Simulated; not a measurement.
# Scatterers in a linear Cu chain, part 6 of 6

Which defect blocks the current most, and in which spin?

DFT LDA, plane waves, PAW; relaxation of a chain's period (the session's first sound run).

So far, conductance of the junction (G₀): step 5 (transmission between the leads, k-mesh 1×1×4, spin collinear) 0.748; step 8 (transmission between the leads, k-mesh 1×1×5, spin none) 0.700; step 11 (transmission between the leads, k-mesh 1×1×4, spin none) 0.0760.

### Step 13. A repeat with changed settings: output.transmission.temperature = 150.0

This step: DFT LDA, plane waves, PAW; transmission of a junction in a chain; changed: output.transmission.temperature = 150.0.

System of this step: linear Cu chain, one Cu replaced by La. The cell holds 13 atoms: 12 Cu and 1 La. Its edges and angles: a = 7.500 Å, b = 7.500 Å, c = 30.143 Å, α = 90.0°, β = 90.0°, γ = 90.0°. Regions: held atoms, 7 atoms (7 Cu); free atoms, 6 atoms (5 Cu and 1 La). Vacuum lies along a and b. The structure's axis is c.

The atoms of the transmission run (one Cu replaced by La) are kept and the input is varied, to see whether the result depends on it. The ELF is not written this time.

Contents of input.yaml:

```yaml
crystal:
  lattice:
    - [7.5, 0.0, 0.0]
    - [0.0, 7.5, 0.0]
    - [0.0, 0.0, 30.1425091194]
  atoms:
    - { symbol: Cu, position: [0.5, 0.5, 0.0] }
    - { symbol: Cu, position: [0.5, 0.5, 0.073477904] }
    - { symbol: Cu, position: [0.5, 0.5, 0.146955808] }
    - { symbol: Cu, position: [0.5, 0.5, 0.220433712] }
    - { symbol: Cu, position: [0.5, 0.5, 0.2968334085] }
    - { symbol: Cu, position: [0.5, 0.5, 0.3733767101] }
    - { symbol: La, position: [0.5, 0.5, 0.4617056304], spin: 0.14 }
    - { symbol: Cu, position: [0.5, 0.5, 0.5500074313] }
    - { symbol: Cu, position: [0.5, 0.5, 0.6265359521] }
    - { symbol: Cu, position: [0.5, 0.5, 0.7027467325] }
    - { symbol: Cu, position: [0.5, 0.5, 0.779566288] }
    - { symbol: Cu, position: [0.5, 0.5, 0.853044192] }
    - { symbol: Cu, position: [0.5, 0.5, 0.926522096] }
magnetization:
  spin_polarized: true
kpoints:
  mp_grid: { grid: [1, 1, 4] }
scf:
  occupations: { method: fermi_dirac, width: 0.05 }
hamiltonian:
  xc: lda
output:
  transmission:
    e_range: [-2, 2]
    de: 0.035
    kmesh: [1, 1]
    reduced_basis: true
    leads: [[12, 0]]
    temperature: 150.0
  dos: { projected: true, e_range: [-4, 3] }
  write_potential: true
  write_density: true
  volumetric_format: npy
```

The run is started by

```bash
dft run input.yaml --threads 4 --pin off --max-ram 8192MiB --backend cpu --events-out ev --progress --plain --runs-dir out
```

Numbers of over 12 decimals in the logs are rounded to 6 here.

Log:

```text
[...]
Crystal: 13 atoms, lattice volume = 1695.516 Å³
Basis set: ecut = 420 eV, 33197 PW (Γ)
Bands: 144, of which v1, the nominal top of the filled ones, is band 120 counted from 1 (119 counted from 0)
Symmetry: 8 space group operations
[...]
k-points: 3 of 4 (time reversal used)
[...]
Starting moments: Σ|m| = 0.14 μB on 1 of 13 sites
[...]
SCF iter   1: F=—  HF=-84716.927426 eV  |F-HF|=—  |Δ(HF+E_count)|=         —  Δρ=2.56e-2 (↑2.56e-2 ↓2.55e-2)  dr2=3.06e1  dr2_m=1.25e-2  M=0.011 μB ∫|m|=0.054 μB  β_m=0.30  ethr=3.10e-3  ⟨swp⟩=8.0  Hψ=3721  notcnv=0  defer=2
[...]
SCF iter  56: F=-84711.836653 eV  HF=-84711.836653 eV  |F-HF|=5.50e-9  |Δ(HF+E_count)|=  6.98e-10  Δρ=3.46e-7 (↑3.46e-7 ↓2.36e-7)  dr2=6.52e-9  dr2_m=1.81e-10  M=0.790 μB ∫|m|=0.863 μB  ethr=5.04e-12  ⟨swp⟩=2.0  Hψ=1601  notcnv=0
SCF 1 converged in 56 iterations: F = -84711.836653 eV  dr2 = 6.52e-9
[...]
transmission: 76 of 456 steps passed
transmission: 114 of 456 steps passed
[...]
transmission: 456 of 456 steps passed
SCF converged after 56 iterations
Magnetization: 0.7898 μB (119.8949 up, 119.1051 down)
Absolute magnetization: 0.8801 μB (∫|ρ↑−ρ↓|, with the PAW one-centre terms)
[...]
Per-site moments (μB) at R_I (Å): [(-0.00093943, 0.913608), (-0.000897329, 0.913608), (-0.000906697, 0.913608), (-0.00371562, 0.913608), (-0.00746846, 0.949937), (0.00503184, 0.951723), (0.146552, 1.097926), (0.00509115, 0.951539), (-0.00763459, 0.947588), (-0.00388071, 0.947588), (-0.000741575, 0.913608), (-0.000813203, 0.913608), (-0.000911273, 0.913608)]
Free energy (F): -84711.836653 eV
[...]
Internal energy: -84711.682977 eV  (E = F + TS)
E sigma→0 (E₀):  -84711.759815 eV
Entropy (-TS):   -0.153676 eV (-11.821 meV/atom)
Fermi energy:    -2.839591 eV
[...]
--- Band table (eV; the first three rows and the last of 6) ---
  k-point 0 ↑: bands = [... 116 lower, -3.0031, -2.9615, -2.9615, -2.8961, -2.6362, -2.6362, -2.6155, -2.5503, ... 20 higher]
  k-point 1 ↑: bands = [... 116 lower, -3.0036, -2.9598, -2.9598, -2.9016, -2.7679, -2.6362, -2.6362, -2.5503, ... 20 higher]
  k-point 2 ↑: bands = [... 116 lower, -3.0076, -2.9749, -2.9581, -2.9581, -2.8682, -2.6362, -2.6362, -2.5503, ... 20 higher]
  k-point 2 ↓: bands = [... 116 lower, -3.0052, -2.9598, -2.9598, -2.9382, -2.5441, -2.5441, -2.4360, -2.4075, ... 20 higher]
--- Transmission ---
  basis      : 497 plane waves across, 38 finite elements along
  points     : 1, standing for a mesh of 1 x 1
[...]
channels       : 1.000000e0 up, 1.000000e0 down
    conductance    : none, the energies end too early or step too widely for 150 K: set another output.transmission.e_range or a lower de, or, where they end at an eighth of basis.ecutwfc, a higher one
  junction   : crystal 0 to crystal 0, 0.41 to 28.34 Å
    transmission   : 6.957737e-1 up, 8.200665e-1 down
[...]
```

Elapsed: 5.1 min, on 4 threads of Arm Neoverse V2, shared host; peak memory 4.3 GiB; 19 min of CPU time.

This step gave:

* energy at zero smearing: -84711.7598 eV
* step of the lead's Hamiltonian: 10.5 meV

Transmission against energy, zero at the Fermi level:

| energy (eV) | spin up | spin down |
| --- | --- | --- |
| -2.000 | 0.899 | 0.920 |
| -1.895 | 0.940 | 0.948 |
| -1.790 | 0.967 | 0.971 |
| -1.685 | 0.996 | 0.998 |
| -1.615 | 1.05 | 1.04 |
| -1.580 | 1.06 | 1.05 |
| -1.510 | 1.03 | 1.02 |
| -1.405 | 0.959 | 0.957 |
| -1.300 | 0.743 | 0.739 |
| -1.195 | 0.296 | 0.278 |
| -1.090 | 0.235 | 0.218 |
| -0.985 | 0.424 | 0.389 |
| -0.915 | 0.573 | 0.527 |
| -0.810 | 0.739 | 0.689 |
| -0.705 | 0.841 | 0.797 |
| -0.600 | 0.892 | 0.856 |
| -0.495 | 0.903 | 0.869 |
| -0.390 | 0.894 | 0.860 |
| -0.285 | 0.887 | 0.848 |
| -0.215 | 0.890 | 0.843 |
| -0.110 | 0.941 | 0.849 |
| -0.075 | 0.999 | 0.836 |
| -0.005 | 0.696 | 0.820 |
| 0.065 | 0.748 | 0.806 |
| 0.100 | 0.747 | 0.799 |
| 0.205 | 0.706 | 0.771 |
| 0.310 | 0.591 | 0.727 |
| 0.415 | 0.275 | 0.416 |
| 0.485 | 5.3e-4 | 0.398 |
| 0.590 | 0.653 | 0.0106 |
| 0.695 | 0.937 | 0.533 |
| 0.800 | 0.987 | 0.899 |
| 0.905 | 0.997 | 0.975 |
| 1.010 | 1.000 | 0.993 |
| 1.115 | 1.000 | 0.998 |
| 1.185 | 1.000 | 0.999 |
| 1.290 | 0.999 | 1.000 |
| 1.395 | 0.999 | 1.000 |
| 1.500 | 0.998 | 1.000 |
| 1.605 | 0.998 | 0.999 |
| 1.710 | 0.997 | 0.999 |
| 1.815 | 0.997 | 0.999 |
| 1.885 | 0.996 | 0.999 |

Open channels of the lead against energy, zero at the Fermi level:

| energy (eV) | spin up | spin down |
| --- | --- | --- |
| -2.000 | 3 | 3 |
| -1.895 | 3 | 3 |
| -1.790 | 3 | 3 |
| -1.685 | 3 | 3 |
| -1.615 | 3 | 3 |
| -1.510 | 3 | 3 |
| -1.405 | 3 | 3 |
| -1.300 | 3 | 3 |
| -1.195 | 4 | 4 |
| -1.090 | 4 | 4 |
| -0.985 | 6 | 6 |
| -0.915 | 6 | 6 |
| -0.810 | 6 | 6 |
| -0.705 | 6 | 6 |
| -0.600 | 6 | 6 |
| -0.495 | 4 | 4 |
| -0.390 | 4 | 4 |
| -0.285 | 4 | 4 |
| -0.215 | 4 | 4 |
| -0.110 | 3 | 3 |
| -0.005 | 1 | 1 |
| 0.100 | 1 | 1 |
| 0.205 | 1 | 1 |
| 0.310 | 1 | 1 |
| 0.415 | 1 | 1 |
| 0.485 | 1 | 1 |
| 0.590 | 1 | 1 |
| 0.695 | 1 | 1 |
| 0.800 | 1 | 1 |
| 0.905 | 1 | 1 |
| 1.010 | 1 | 1 |
| 1.115 | 1 | 1 |
| 1.185 | 1 | 1 |
| 1.290 | 1 | 1 |
| 1.395 | 1 | 1 |
| 1.500 | 1 | 1 |
| 1.605 | 1 | 1 |
| 1.710 | 1 | 1 |
| 1.815 | 1 | 1 |
| 1.885 | 1 | 1 |

It took 5.1 min against 4.6 min for the run it varies; the program gives no conductance for this window, step and temperature, so that result is lost.

The total moment, absolute moment, transmission at the energy nearest the Fermi level, spin up and transmission at the energy nearest the Fermi level, spin down stay within 0.2 % plus 0.001 of the run it varies.

### Step 14. What came out

| Property | Result |
| --- | --- |
| conductance of the perfect wire | 1.13 G₀ |
| conductance, one Cu replaced by La | 0.748 G₀ |
| thermopower, one Cu replaced by La | -0.184 μV/K |
| conductance, one Cu replaced by As | 0.700 G₀ |
| thermopower, one Cu replaced by As | 5.85 μV/K |
| conductance, two Cu replaced by Cs, 2 periods apart | 0.0760 G₀ |
| thermopower, two Cu replaced by Cs, 2 periods apart | 3.19 μV/K |

What this shows: The lowest conductance comes with two Cu replaced by Cs, 2 periods apart (0.0760 G₀) and the highest with one Cu replaced by La (0.748 G₀). With one Cu replaced by La, 64 % of the conductance of that run's own lead (1.16 G₀) is left. With one Cu replaced by As, 53 % of the conductance of that run's own lead (1.31 G₀) is left, but 62 % of the perfect wire's own run (1.13 G₀): the two leads differ, so the share is not well defined. With two Cu replaced by Cs, 2 periods apart, 6 % of the conductance of that run's own lead (1.33 G₀) is left, but 7 % of the perfect wire's own run (1.13 G₀): the two leads differ, so the share is not well defined. Transport is coherent and elastic here: the atoms are frozen, so scattering by vibrations plays no part. In 2 junction runs the lead taken from the cell conducts 1.31 G₀ to 1.33 G₀ against 1.13 G₀ for the perfect chain's own run, a sign of another magnetic state or a shifted level there. The free region is short: held atoms still bear up to 0.5 eV/Å after a relaxation, and in that cell it isn't centred on the defect. Spin-orbit coupling is left out, which matters for the bands of heavy atoms. No search over magnetic orders was made; another may lie lower. In 1 run the program finds the step of the lead's Hamiltonian too large, so longer leads may change the transmission. One term of the program's error estimate for a conductance, of a junction or of the perfect wire, reaches 37 % in this session. A cell with an odd number of electrons ran without spin; a level of the scatterer near the Fermi level could split if spin were allowed. Conductances of a perfect chain off the multiples of half a G0 come from band edges within the thermal window; the square box also splits pairs of bands that an isolated chain keeps degenerate, which moves such edges. The lead's cell of one atom keeps the chain straight and evenly spaced; a zigzag or dimerised form may lie lower.

[Logs are printed without paths, hosts, clocks, repeated set-up lines and the standing remarks that a program may print on its own settings, such as how far it seeks lower states.]

[Hosts, paths, dates, database ids (printed as entryN), source tags and the programs' standing remarks are cut or masked in the printed files.]
